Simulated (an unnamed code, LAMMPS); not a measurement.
# Al2O3 with crystalline order left by the classical run (155 atoms): a short ab initio trajectory, part 2 of 2

How do the atoms of Al2O3 with crystalline order left by the classical run (155 atoms) move, and what local order do they keep?

unnamed code; Kohn-Sham DFT, revPBE, PAW (set soft_2), plane waves.

The cell: 62 Al and 93 O. The quench rate of 20 K/ps is many orders above laboratory rates. The starting topology of bonds comes from the classical model. Only the Γ point is sampled, in a cell whose shortest periodic width is 12 Å.

So far. Step 4 (Dynamics at 900 K): Over the second half of 174 fs the temperature averages 777 K with swings of 47 K r.m.s. From first frame to last Al has the largest mean square displacement, 0.048 Å² at the end; the farthest move is 0.50 Å. The count of bonds goes from 292 in the first frame to 303 in the last, by one set of cutoffs: 2 pairs passed out of them and 13 came within. The run spans 0.17 ps, too short for its means to be equilibrium values.

## (5) Structure statistics late in the run

The g(r) is a mean over the second half; what follows it is taken at the last frame.

Bonds before and after, by the cutoffs listed below:

```tsv
pair	bonds before	bonds after	mean before (Å)	mean after (Å)	spread before (Å)	spread after (Å)
O-Al	292	303	1.874	1.903	0.154	0.155
```

Density 3.36 g/cm³, 10.08 Å³ an atom.

Mean of 14 frames. g(r), total and by pair (bins of 0.1 Å):

```tsv
r (Å)	total	O-O	O-Al	Al-Al
1.55	0.00	0.00	0.00	0.00
1.65	0.35	0.00	0.73	0.00
1.75	2.31	0.00	4.80	0.00
1.85	3.22	0.00	6.71	0.00
1.95	1.65	0.00	3.43	0.00
2.05	0.64	0.00	1.34	0.00
2.15	0.26	0.00	0.54	0.00
2.25	0.20	0.04	0.38	0.00
2.35	0.24	0.29	0.28	0.00
2.45	0.38	0.76	0.21	0.02
2.55	0.68	1.56	0.24	0.01
2.65	1.06	2.41	0.32	0.23
2.75	1.44	3.00	0.36	1.17
2.85	1.61	3.22	0.27	1.99
2.95	1.50	2.55	0.35	2.60
3.05	1.30	1.99	0.38	2.50
3.15	1.22	1.38	0.60	2.71
3.25	1.11	0.96	0.82	2.33
3.35	1.12	0.79	1.00	2.22
3.45	1.03	0.68	1.06	1.72
3.55	1.03	0.63	1.34	1.00
3.65	0.96	0.52	1.35	0.78
3.75	0.91	0.45	1.37	0.58
3.85	0.81	0.37	1.24	0.52
3.95	0.81	0.33	1.28	0.48
4.05	0.87	0.37	1.37	0.49
4.15	0.82	0.33	1.30	0.45
4.25	0.90	0.48	1.31	0.57
4.35	0.97	0.62	1.32	0.68
4.45	1.08	0.86	1.30	0.90
4.55	1.12	1.08	1.23	0.86
4.65	1.04	1.14	0.99	0.95
4.75	1.04	1.30	0.89	0.88
4.85	1.12	1.45	0.93	0.93
4.95	0.99	1.34	0.77	0.86
5.05	0.94	1.30	0.68	0.93
5.15	0.95	1.30	0.66	1.02
5.25	0.99	1.46	0.68	0.89
5.35	1.01	1.41	0.65	1.17
5.45	1.03	1.49	0.63	1.19
5.55	1.06	1.39	0.72	1.36
5.65	1.05	1.28	0.80	1.29
5.75	1.07	1.15	0.94	1.26
```

Bonds by pair of elements; cutoffs follow the first minimum of g(r), held within bounds set by covalent radii, and pairs that aren't listed don't count as bonded:

```tsv
pair A-B	cutoff (Å)	bonds	mean length (Å)	spread (Å)	shortest (Å)	B about A	A about B
O-Al	2.48	303	1.90	0.155	1.61	3.26	4.89
```

How many atoms have how many bonded neighbours:

```tsv
element	mean	2	3	4	5	6
Al	4.89	0	0	22	25	15
O	3.26	1	68	23	1	0
```

Bond angles (no mean is given where the spread exceeds 20°):

```tsv
angle	count	mean (°)	spread (°)
O-Al-O	607	-	-
Al-O-Al	353	113	17.8
```

Oxygen atoms by the number of network formers (Si, P, Ge, B, Al, As, Ga) bound to them:

```tsv
network formers bound to O	O atoms	per cent
0	0	0
1	0	0
2	1	1.1
3	68	73.1
4	23	24.7
5	1	1.1
```

Network units: each former by its oxygen neighbours and how many of them bridge to another former:

```tsv
former	O neighbours	bridging O	atoms
Al	4	4	22
Al	5	5	25
Al	6	6	15
```

Bond length by coordination (bonds to H left out):

```tsv
element	coordination	atoms	mean bond length (Å)
Al	4	22	1.81
Al	5	25	1.91
Al	6	15	1.98
O	2	1	1.80
O	3	68	1.87
O	4	23	1.97
O	5	1	2.12
```

Rings of the network by King's shortest-path rule, up to 12 atoms, one path for each pair of neighbours; H, halogens, alkali and alkaline-earth atoms are left out, and the last column divides by all other atoms, bonded or not:

```tsv
ring size (atoms)	rings	per network atom
4	62	0.4
6	161	1.04
8	159	1.03
10	6	0.039
```

First main peaks of g(r), for some of the pairs, lie near 2.8 Å (O-O) and 1.8 Å (O-Al). With the cutoffs above, 40 % of Al atoms have 5 and 73 % of O atoms have 3 bonded neighbours. 1 % of the oxygens bridge two formers (Al) and 0 % are non-bridging; 73 % join three; 25 % join four; 1 % join five. The commonest Al unit has 5 oxygens, 5 of them shared with other formers (25 of 62 atoms). Bonds at O atoms with 3 neighbours average 1.87 Å, against 1.97 Å at those with 4. Rings of 6 atoms are the most common (41 % of those counted); sizes run from 4 to 10.

## (6) Single point at the last frame

The last frame is solved again with fuller output, to read the electronic structure of a thermally displaced geometry.

input.yaml

```yaml
crystal:
  lattice:
    - [11.6041, 0.0, 0.0]
    - [0.0, 11.6041, 0.0]
    - [0.0, 0.0, 11.6041]
  atoms:
    - { symbol: Al, position: [0.65905, 0.28686, 0.49768] }
    - { symbol: Al, position: [0.75342, 0.20954, 0.99272] }
    - { symbol: Al, position: [0.77887, 0.02345, 0.84738] }
    - { symbol: Al, position: [0.65857, 0.9805, 0.10159] }
    - { symbol: Al, position: [0.0204, 0.38629, 0.57222] }
    - { symbol: Al, position: [0.46616, 0.51936, 0.71931] }
    - { symbol: Al, position: [0.5046, 0.2533, 0.9122] }
    - { symbol: Al, position: [0.21457, 0.8405, 0.96596] }
    - { symbol: Al, position: [0.18133, 0.29794, 0.23185] }
    - { symbol: Al, position: [0.00228, 0.88643, 0.48878] }
    - { symbol: Al, position: [0.97492, 0.10814, 0.18178] }
    - { symbol: Al, position: [0.75371, 0.01024, 0.60256] }
    - { symbol: Al, position: [0.99508, 0.9475, 0.76941] }
    - { symbol: Al, position: [0.25883, 0.37892, 0.65564] }
    - { symbol: Al, position: [0.27641, 0.11662, 0.80778] }
    - { symbol: Al, position: [0.35954, 0.98478, 0.5656] }
    - { symbol: Al, position: [0.20026, 0.84623, 0.69234] }
    - { symbol: Al, position: [0.41668, 0.99992, 0.02444] }
    - { symbol: Al, position: [0.88467, 0.68029, 0.38138] }
    - { symbol: Al, position: [0.09216, 0.47024, 0.8874] }
    - { symbol: Al, position: [0.43237, 0.75986, 0.88083] }
    - { symbol: Al, position: [0.81292, 0.25532, 0.71261] }
    - { symbol: Al, position: [0.92303, 0.14176, 0.4546] }
    - { symbol: Al, position: [0.48712, 0.52717, 0.96369] }
    - { symbol: Al, position: [0.59977, 0.86982, 0.4744] }
    - { symbol: Al, position: [0.49987, 0.23089, 0.16769] }
    - { symbol: Al, position: [0.05572, 0.50989, 0.23748] }
    - { symbol: Al, position: [0.47056, 0.2293, 0.64893] }
    - { symbol: Al, position: [0.70461, 0.54868, 0.55101] }
    - { symbol: Al, position: [0.23656, 0.496, 0.41599] }
    - { symbol: Al, position: [0.43502, 0.7359, 0.59996] }
    - { symbol: Al, position: [0.65124, 0.66909, 0.83171] }
    [... 117 atom lines left out ...]
    - { symbol: O, position: [0.64822, 0.28255, 0.88276] }
    - { symbol: O, position: [0.96714, 0.50989, 0.1108] }
    - { symbol: O, position: [0.51394, 0.32036, 0.4516] }
    - { symbol: O, position: [0.5541, 0.5223, 0.57727] }
    - { symbol: O, position: [0.66217, 0.03652, 0.73989] }
    - { symbol: O, position: [0.8398, 0.1659, 0.8377] }
kpoints:
  mp_grid: { grid: [1, 1, 1] }
hamiltonian:
  xc: revpbe
scf:
  occupations: { method: fixed }
output:
  forces: true
  stress: true
  populations: true
  dos:
    method: { smearing: { sigma: 0.1 } }
    de: 0.1
    projected: { site_lists: { Al: [Al], O: [O] } }
  eigenvalues: true
  write_density: true
  write_potential: true
  volumetric_format: npy
  elf: true
```

The run is started by

```bash
$ dft run input.yaml --threads 4 --pin off --max-ram 8192MiB --backend cpu --events-out ev --progress --plain --runs-dir out
```

Numbers of over 12 decimals in the logs are rounded to 6 here.

Output:

```text
[...]
Crystal: 155 atoms, lattice volume = 1562.552 Å³
Basis set: ecut = 420 eV, 30647 PW (Γ), exchange–correlation on 160×160×160 points (8 copies of the dense FFT grid, shifted against one another)
Bands: 527, of which v1, the nominal top of the filled ones, is band 372 counted from 1 (371 counted from 0)
Symmetry: 1 space group operations
[...]
k-points: 1
[...]
SCF iter   1: F=—  HF=-86536.565623 eV  |F-HF|=—  |Δ(HF+E_count)|=         —  Δρ=3.95e-3  dr2=2.98e-1  ethr=1.77e-3  ⟨swp⟩=5.0  Hψ=1903  notcnv=0  defer=153
[...]
SCF iter   9: F=-86536.525927 eV  HF=-86536.525927 eV  |F-HF|=2.95e-8  |Δ(HF+E_count)|=   3.02e-7  Δρ=2.38e-6  dr2=6.97e-8  ethr=1.34e-11  ⟨swp⟩=21.0  Hψ=4606  notcnv=0
SCF 1 converged in 9 iterations: F = -86536.525927 eV  dr2 = 6.97e-8
[...]
SCF converged after 9 iterations
Free energy (F): -86536.525927 eV
[...]
Internal energy: -86536.525927 eV  (E = F + TS)
E sigma→0 (E₀):  -86536.525927 eV
Fermi energy:    6.663277 eV
[...]
--- Forces (eV/Å), atoms counted from 1 ---
  atom   1  Al    -0.68519143     0.68916844     1.84658928
  atom   2  Al    -0.83034279     1.70167696    -0.68664163
  atom   3  Al     0.73336784    -0.32558862     0.07850158
  atom   4  Al     0.02519924    -1.23174153     0.57503965
  atom   5  Al    -0.43410741     0.23917599     2.15832432
  atom   6  Al     1.72415401    -0.79415190     0.20527681
  atom   7  Al    -1.49300761    -0.25404105    -0.47477035
  atom   8  Al    -1.32340838     0.11155189    -0.51188024
  atom   9  Al    -0.35036273    -0.93204440     0.01641263
  atom  10  Al    -0.20321729    -0.51947313    -0.78410795
  atom  11  Al    -0.11801682    -0.18697662    -1.29016187
  atom  12  Al     0.50417025     0.70597692     0.09884685
  atom  13  Al     2.11509820     1.11119732     0.08496498
  atom  14  Al     0.41837668     0.35637820    -0.37044358
[...]
atom 154  O      1.66701393    -0.08811724     0.22119293
  atom 155  O     -0.72654984     0.53351702     0.71271576
  max |Σ_I F_I| component: 4.45e-5 eV/Å
--- Stress (GPa, compression-positive) ---
        7.239364      -0.860917       3.307295
       -0.860910       3.207310      -3.354350
        3.307295      -3.354359      -1.976560
  P = ⅓ Tr σ = 2.8234 GPa (28.234 kbar)
--- Band table (eV) ---
[...]
--- Löwdin populations: 155 sites ---
  site symbol       q [e]
     0     Al      1.6461
     1     Al      1.6822
     2     Al      1.6779
[...]
154      O      6.8164
  spilling = 0.008283 (of n_electrons = 744.000000)
```

Elapsed: 32 s, on 4 threads of Arm Neoverse V2, shared host; peak memory 2.3 GiB.

Read from the output:

| Item | Value |
| --- | --- |
| free energy | -86536.5259 eV |
| free energy per atom | -558.3002 eV/atom |
| SCF cycles | 9 |
| pressure | 2.823 GPa |
| r.m.s. force component | 1.216 eV/Å |
| longest force | 6.489 eV/Å |
| Fermi energy | 6.663 eV |
| gap (highest filled to lowest empty level) | 3.307 eV |
| spilling of the projection | 0.008283 |

Neighbours are counted within 2.48 Å (O-Al), the cutoffs taken from the dynamics.

Length of the force by element and coordination:

```tsv
element	coordination	atoms	mean length of the force (eV/Å)	spread	least	most
Al	all	62	1.98	0.993	0.447	4.64
Al	4	22	1.77	0.683	0.667	3.56
Al	5	25	1.98	1.23	0.447	4.64
Al	6	15	2.28	0.853	0.834	4.03
O	all	93	1.77	0.989	0.269	6.49
O	2	1	2.52	0	2.52	2.52
O	3	68	1.74	0.99	0.378	6.49
O	4	23	1.89	0.996	0.269	5.02
O	5	1	1.05	0	1.05	1.05
```

Löwdin charges by element and coordination (they lack the spilled electrons, 0.040 e an atom on average):

```tsv
element	coordination	atoms	mean charge (e)	spread	least	most
Al	all	62	1.33	0.0296	1.25	1.41
Al	4	22	1.35	0.0211	1.31	1.41
Al	5	25	1.32	0.0197	1.29	1.38
Al	6	15	1.30	0.0193	1.25	1.32
O	all	93	-0.820	0.0179	-0.865	-0.775
O	2	1	-0.805	0	-0.805	-0.805
O	3	68	-0.826	0.0156	-0.865	-0.795
O	4	23	-0.804	0.0135	-0.825	-0.775
O	5	1	-0.793	0	-0.793	-0.793
```

Density of states as counts of states in windows of 1 eV (from the Fermi level), total and the larger projections:

```tsv
from (eV)	to (eV)	total	O p	Al p	Al s
-14	-8	0.0	0.0	0.0	0.0
-8	-7	6.6	5.0	0.4	1.1
-7	-6	55.2	41.1	4.4	8.3
-6	-5	67.4	51.2	8.8	5.2
-5	-4	81.8	65.7	10.5	3.0
-4	-3	93.3	80.7	8.6	1.6
-3	-2	103.8	95.0	5.4	0.9
-2	-1	95.3	90.1	2.7	0.5
-1	0	52.6	50.4	1.0	0.2
0	1	1.8	1.8	0.0	0.0
1	3	0.0	0.0	0.0	0.0
3	4	2.0	0.1	0.1	1.2
4	5	3.8	0.8	1.2	0.9
```

With fixed occupations the program's Fermi level is the highest filled level; weight inside the gap is the broadening of levels at its edges.

Between -20 and -14 eV lie 186 more states.

The levels nearest the highest filled one (over half full), pooled over k-points and spins:

```tsv
level less the highest filled one (eV)	occupation
-0.404	2
-0.365	2
-0.312	2
-0.300	2
-0.0421	2
0	2
3.31	0
4.78	0
4.91	0
5.11	0
5.28	0
5.45	0
```

ELF in the ac plane at fractional y = 0.241, with atoms of Al and O within 0.2 Å of it. It is the smooth field of the valence electrons, not physical close to the nuclei.

Ten even steps from '0' (0.01) to '9' (0.83), each cell a mean:
```
431036776410013432134564000110013
741179889820000000178999412320025
630189889720123200299998314663014
110158997401478851279996115775101
000001221002689862024552026875100
531001233201367741000000012332124
985126899720123311367764200002589
997149868950000003899998510002699
995149979940000003996697324641268
543126888510132002689995125762013
011001232000233211247762124642000
200000000000121122210000101211244
410000011000111356520146520002688
510002688631001566412799962001477
100016999983000232104998983011112
000027976995000110004899972157641
000016999973111211001368730389973
011101455410011111001112000167751
244310123210011100156776200011100
354312799862010000399899612664201
122115997995111000499579515999841
000005986994125642269998326978971
000002589972036774114675116999851
110000122320035775100121001565310
```
Columns run along a (11.6 Å), rows up along c (11.6 Å). Atoms in or near the plane, at fractional coordinates: Al at (0.50, 0.91), Al at (0.81, 0.71), Al at (0.50, 0.17), Al at (0.47, 0.65), Al at (0.39, 0.39), Al at (0.78, 0.24), O at (0.65, 0.14), O at (0.22, 0.67), O at (0.25, 0.11), O at (0.63, 0.64), O at (0.24, 0.35).

Electrostatic potential energy in the ac plane at fractional y = 0.241, with atoms of Al and O within 0.2 Å of it. With pseudopotentials it is smooth inside the atoms' cores, unlike the true potential.

Values in eV, 13 rows by 16 columns, each cell a mean:
```
 -4  -5   1 -10   4   8   7  -5  -5   1   3  -5  -7   3  10   8
 -3  -5  -1 -17   5  10   7  -4  -5  -1 -15   5   8  10  12   9
 10   9  11  11  10  11   9   5   7  11  11  10   3   2   9  12
 -1   7   8  -5   5  11   5  -2   2   8   7   6  -7  -4   1   2
 -5  -4  -1 -23  -4  10  -3  -2  -5 -16 -24   6  -2  -3   7   2
  7   4   8  11  12  11   6  -1   3   3  -4   4   9  10  11  10
 10  11  12  12  12   8   4   8   9   1  -8  -4   9  10   8   7
 12  12  12   2   0  -5  -3  -3   9   9  -4 -15   8  10   8   8
 12  11   8 -19 -17  -2  -5   0   9  11   4 -10   1   6   8  12
 12   8  -4  -4   7  10   7   2   1   8  10  -3  -2  -5   7  12
 11   9   0  -5   2  11   4  -7  -4  -5 -15  -5  -4  -2   7  10
 11  12  11 -15 -22  10   8  -3  -4  -1 -17   0   6 -16 -18   8
  8   9  11   7   2   8  10   6   6   9   7  -5  -7  -3   2   9
```
Columns run along a (11.6 Å; values clipped at the 3rd and 97th percentile), rows up along c (11.6 Å). Atoms in or near the plane, at fractional coordinates: Al at (0.50, 0.91), Al at (0.81, 0.71), Al at (0.50, 0.17), Al at (0.47, 0.65), Al at (0.39, 0.39), Al at (0.78, 0.24), O at (0.65, 0.14), O at (0.22, 0.67), O at (0.25, 0.11), O at (0.63, 0.64), O at (0.24, 0.35).

Mean Löwdin charges: Al +1.33, O -0.82 e (they miss 0.83 % of the electrons, so they add up to more than the cell's charge). The largest share in the top eV of filled states is O p (97 % of the projected weight), and in the lowest eV of empty states Al s (60 % of the projected weight).

The surroundings of O73, which has 4 bonded neighbours where the commonest count for O is 3, nearest first, numbered as they follow in the input and with coordinates relative to it.

```tsv
atom	x	y	z	distance (Å)	bonds	Löwdin charge (e)	Fx	Fy	Fz (eV/Å)
O73	0.00	0.00	0.00	0.00	4	-0.81	-0.31	-1.66	0.82
Al2	-1.35	-0.09	-1.21	1.81	6	1.32	-0.83	1.70	-0.69
Al59	0.75	1.64	-0.25	1.82	5	1.30	0.94	1.00	0.42
Al52	-1.04	0.15	1.70	2.00	6	1.29	-2.15	1.57	-0.24
Al11	1.22	-1.26	0.98	2.02	5	1.33	-0.12	-0.19	-1.29
O111	-1.04	2.08	-0.77	2.44	4	-0.79	0.57	0.87	-1.80
O145	0.39	-0.47	2.43	2.51	3	-0.84	0.96	-1.49	-0.87
O84	2.09	-1.35	-0.80	2.61	3	-0.84	-0.53	-0.37	1.76
O89	-2.55	0.35	0.54	2.63	3	-0.81	0.60	-0.80	0.31
O119	2.00	1.37	1.06	2.65	3	-0.84	-0.52	-0.62	0.06
O126	-1.81	-1.79	-1.26	2.84	3	-0.84	-0.55	-0.64	-0.10
O69	1.56	1.38	-1.97	2.86	3	-0.81	0.53	0.52	1.13
O103	-0.69	2.16	1.77	2.88	3	-0.81	-0.74	-2.01	0.39
```

The column of bonds counts only the pairs O-Al within 2.48 Å; other neighbours, such as metal atoms beside each other in a compound, aren't counted, and periodic images can show an atom twice.

## (7) Results

```
mean temperature, second half                    : 776.6 K
temperature swing, second half                   : 47.31 K
free energy per atom                             : -558.3002 eV/atom
pressure                                         : 2.823 GPa
r.m.s. force component                           : 1.216 eV/Å
gap (highest filled to lowest empty level) : 3.307 eV
wall time of the 3 DFT runs                      : 38 min
```

In words: Over the second half of 174 fs the temperature averages 777 K with swings of 47 K r.m.s. The count of bonds goes from 292 in the first frame to 303 in the last, by one set of cutoffs: 2 pairs passed out of them and 13 came within. The run spans 0.17 ps, too short for its means to be equilibrium values. With the cutoffs above, 40 % of Al atoms have 5 and 73 % of O atoms have 3 bonded neighbours. 1 % of the oxygens bridge two formers (Al) and 0 % are non-bridging; 73 % join three; 25 % join four; 1 % join five. Between filled and empty levels lie 3.31 eV (at Γ alone); a semilocal functional tends to put such gaps too low. In a disordered cell it changes from sample to sample, and tail or defect levels can set it.

**Limits.** The starting topology of bonds comes from the classical model; in DFT 2 of its 292 bonded pairs passed out of the cutoffs and 13 came within them. The stress is far from hydrostatic: its diagonal is 7.2, 3.2, -2.0 GPa, compression counted positive. The pressure of 2.8 GPa is that of one thermal frame at a volume set beforehand, without the kinetic term.

[Logs are printed without paths, hosts, clocks, repeated set-up lines and the standing remarks that a program may print on its own settings, such as how far it seeks lower states.]

[Hosts, paths, dates, database ids (printed as entryN), source tags and the programs' standing remarks are cut or masked in the printed files.]
